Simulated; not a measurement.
## SiC(111) slab, H on both faces: what relaxation changes, and what the functional changes

The script relaxes the structure on one functional and then asks how far other functionals disagree on that geometry.

Program: an electronic-structure code. Level of theory: Kohn-Sham DFT, LDA, PAW set soft_1, plane waves; other functionals as single points. Results are calculated unless marked as measured.

## (1) The starting structure

The cell holds 150 atoms: 50 Si, 50 C and 50 H. Its edges and angles: a = 15.415 Å, b = 15.415 Å, c = 15.717 Å, α = 90.0°, β = 90.0°, γ = 60.0°. Zinc-blende SiC (a = 4.36 A), (111) slab of 4 atomic planes, 5 x 5 surface cells, H on the broken bonds of both faces, 10 A of vacuum; displaced by a Gaussian of 0.02 A. Regions: slab, 100 atoms (50 Si and 50 C); hydrogen, 50 atoms (50 H). Vacuum lies along c.

## (2) Script and output

The script builds the cell with ASE, from fixed seeds where it draws at random, so the run can be repeated from this text alone. The cell is 13.3 Å or more across in its periodic directions, and the Γ point alone is taken as a first sampling. Occupations are fixed because a gap is expected. The PAW files are read from a folder beside the script (unnamed code's set soft_1), and the density starts from superposed atoms. These files were made with PBE and serve the other functionals as an approximation. No cutoff is typed, so the potentials' recommended one is used (420 eV, 500 eV under r2SCAN). Relaxations have a force tolerance of 0.05 eV/Å and at most 150 steps, at fixed cell. Other functionals then run as single points, where residual forces hint at how far their own minimum lies, scaled by the stiffness.

Input file study.py:

```python
import time
import numpy as np
from ase import Atoms
from ase.build import bulk, make_supercell, surface
from ase.neighborlist import neighbor_list
import dft as az

u = bulk('SiC', 'zincblende', a=4.36)
u.positions += np.array([0.2, 0.2, 0.2]) @ u.cell[:]; u.wrap(eps=1e-6)
full = surface(u, [1, 1, 1], 4, vacuum=5)
full.set_cell(full.cell.cellpar(), scale_atoms=True)  # standard orientation
full.set_tags(0)
full = make_supercell(full, [[5, 0, 0], [0, 5, 0], [0, 0, 1]])
full.set_cell(full.cell.cellpar(), scale_atoms=True)  # standard orientation
z = full.positions[:, 2] - full.positions[:, 2].min()
keep = (z > 2.42) & (z < 5.76)
i, j, D = neighbor_list('ijD', full, 2.17)
miss = keep[i] & ~keep[j]
bond = {'Si': 1.48, 'C': 1.09}
caps = [full.positions[a] + d / np.linalg.norm(d) * bond[full[a].symbol] for a, d in zip(i[miss], D[miss])]
atoms = full[keep] + Atoms('H' * len(caps), caps)
atoms.set_tags([0] * keep.sum() + [1] * len(caps))
atoms.center(vacuum=5, axis=2); atoms.pbc = True
atoms.rattle(0.02, seed=95157)
atoms.wrap()
bond_cut = {('C', 'H'): 1.34, ('C', 'Si'): 2.28, ('H', 'Si'): 1.78}  # longest bond (A)
print(f"{len(atoms)} atoms ({atoms.get_chemical_formula()}), volume {atoms.get_volume():.1f} A^3")

def setup(atoms):
    return (
        az.Crystal.from_ase(atoms)
        .calculation()
        .functional("lda")
        .pseudopotentials("paw", paw={"folder": "./paw"}, xc_functional="pbe")
        .kpoints(1, 1, 1)
        .occupations("fixed")
    )

def relaxed(atoms):
    steps = []
    calc = setup(atoms).relax(force_tolerance=0.05, max_steps=150).forces()
    keep = lambda event: steps.append(event["data"]) if event["event"] == "relax_step" and event["data"].get("accepted", True) else None
    try:
        az.Session.from_yaml(calc.to_yaml()).plan(threads=4).execute(on_event=keep)
    except az.NonConvergedError as error:
        print("relaxation stopped at the step limit:", str(error).split(". ")[0])
    final = atoms.copy()
    final.set_cell(steps[-1].get("cell_ang", atoms.cell))
    final.positions = steps[-1]["positions_ang"]
    print(f"{len(steps)} steps, energy change {steps[-1]['lagrangian_ev'] - steps[0]['lagrangian_ev']:+.3f} eV, largest force component {steps[-1]['allowed_force_max_ev_ang']:.3f} eV/A", flush=True)
    return final

def gap_of(report):
    e = np.concatenate(report["eigenvalues_ev"]); f = np.concatenate(report["occupations"])
    f = f / f.max()  # a half-filled level counts on both sides, so the gap is then zero
    return e[f > 0.3].max(), e[f < 0.7].min()

free = atoms.copy()
free.set_constraint()
before = setup(free).forces().band_table().run(threads=4).report
start = time.time()
final = relaxed(atoms)
final.set_constraint()
print(f"relaxation took {time.time() - start:.0f} s; cell now", final.cell.cellpar().round(3))
after = setup(final).forces().band_table().run(threads=4).report
print("              F (eV/atom)  largest force  gap (eV)")
for name, r in (("as built", before), ("relaxed", after)):
    homo, lumo = gap_of(r)
    print(f"{name:12s} {r['free_energy_ev'] / len(atoms):12.5f} {np.linalg.norm(r['forces_ev_ang'], axis=1).max():14.3f} {max(lumo - homo, 0):9.3f}")

def bonds(a):
    i, j, d = neighbor_list("ijd", a, bond_cut)
    pair = np.array(["-".join(sorted(p)) for p in zip(np.array(a.symbols)[i], np.array(a.symbols)[j])])
    return {str(p): (int((pair == p).sum() // 2), round(float(d[pair == p].mean()), 3), round(float(d[pair == p].std()), 3)) for p in sorted(set(pair))}

print("bonds as built (count, mean, spread):", bonds(atoms))
print("bonds relaxed:                       ", bonds(final))
print("other functionals on the relaxed geometry")
print("    functional  rms force (eV/A)  gap (eV)  time (s)")
for xc, vdw in [("rpbe", None), ("pbe", "d4"), ("r2scan", "d4"), ("hse06", None)]:
    start = time.time()
    try:
        r = setup(final).functional(xc, dispersion=vdw or 'none').forces().band_table().run(threads=4).report
    except az.DftError as error:
        print(xc, 'failed:', str(error)[:110])
        continue
    homo, lumo = gap_of(r)
    print(f"{xc + ('+' + vdw if vdw else ''):>14s} {np.sqrt(np.mean(np.square(r['forces_ev_ang']))):17.3f} {max(lumo - homo, 0):9.3f} {time.time() - start:9.1f}", flush=True)
```

On the command line:

```
> python study.py
```

The program printed:

```text
150 atoms (C50H50Si50), volume 3234.2 A^3
DeckWarning: basis.ecutwfc = 420 eV, auto-derived from the records' recommended cutoffs: set by Si (normal level)
4 steps, energy change -3.027 eV, largest force component 0.019 eV/A
relaxation took 65 s; cell now [15.415 15.415 15.717 90.    90.    60.   ]
              F (eV/atom)  largest force  gap (eV)
as built       -289.22092          4.367     2.649
relaxed        -289.24110          0.020     3.001
bonds as built (count, mean, spread): {'C-H': (25, 1.083, 0.027), 'C-Si': (175, 1.888, 0.028), 'H-Si': (25, 1.48, 0.031)}
bonds relaxed:                        {'C-H': (25, 1.11, 0.0), 'C-Si': (175, 1.876, 0.004), 'H-Si': (25, 1.504, 0.0)}
other functionals on the relaxed geometry
    functional  rms force (eV/A)  gap (eV)  time (s)
          rpbe             0.177     3.113      30.1
        pbe+d4             0.107     3.078      31.0
DeckWarning: basis.ecutwfc = 500 eV, auto-derived from the records' recommended cutoffs: set by Si (their level for a meta-GGA)
     r2scan+d4             0.153     3.492     105.2
         hse06             0.157     4.106     695.9
```

Wall time 16 min (4 threads of Arm Neoverse V1, shared host); peak memory 9.1 GiB; 64 min of CPU time.

## (3) What the run shows

The atoms that moved most (Å):

```
atom      dx      dy      dz  length
 C18  -0.016  -0.024   0.092   0.096
 C98  -0.019  -0.018   0.075   0.080
 C70   0.047  -0.015   0.059   0.076
 C64  -0.014   0.005  -0.073   0.074
 C74   0.026  -0.024   0.064   0.073
 C62   0.014   0.029   0.064   0.072
 C50   0.026   0.016   0.063   0.070
Si59   0.050   0.019  -0.044   0.070
```

These labels count atoms from 1, where the script counts from 0.

## (4) Results

```yaml
energy_gained_by_relaxing: 20.2 meV/atom
largest_force: 4.4 → 0.020 eV/Å
gap_on_the_mesh: 2.65 → 3.00 eV
residual_force_on_the_relaxed_geometry: 0.11 eV/Å (PBE+D4) to 0.18 eV/Å (RPBE)
gap_under_the_other_functionals: 3.08 eV (PBE+D4) to 4.11 eV (HSE06)
```

In words: Relaxing lowers the energy by 20.2 meV/atom over 4 accepted steps, the start counted, which includes undoing the random displacements of the start. Mean bond lengths within the typed cutoffs (spread in brackets): C-H 1.083 (0.027) → 1.110 (0.000) Å; C-Si 1.888 (0.028) → 1.876 (0.004) Å; H-Si 1.480 (0.031) → 1.504 (0.000) Å. Relaxing widens the gap by 0.35 eV. On that geometry RPBE leaves the largest residual forces, 0.18 eV/Å r.m.s. against 0.0052 for the functional that relaxed it. The other functionals move the gap by up to 1.1 eV, against 0.35 eV for the relaxation. Part of the relaxation's effect on the gap and on the spread of bonds only undoes the random displacements. Unless the band edges fold onto the sampled k-points, the gap at this level is narrower than the printed one, by up to an eV in wide bands, and a small gap may close. Local and semilocal functionals put gaps too low. The files' partial waves and projectors were made with PBE, which enters the differences between functionals, as does r2SCAN's higher cutoff. In a slab, wire or cluster the gap can be set by surface or vacuum states and not by the bulk bands. The hybrid runs on one k-point, and its convergence with cell size wasn't tested, so its results are rough. No dipole correction is set, which matters where the two faces of the slab differ.

[Logs are printed without paths, hosts, clocks, repeated set-up lines and the standing remarks that a program may print on its own settings, such as how far it seeks lower states.]

[Hosts, paths, dates, database ids (printed as entryN), source tags and the programs' standing remarks are cut or masked in the printed files.]

[Scripts of this kind were picked in part by their result: those with far moves, changed bonds, near-zero gaps or large misses at database cells are mostly left out.]
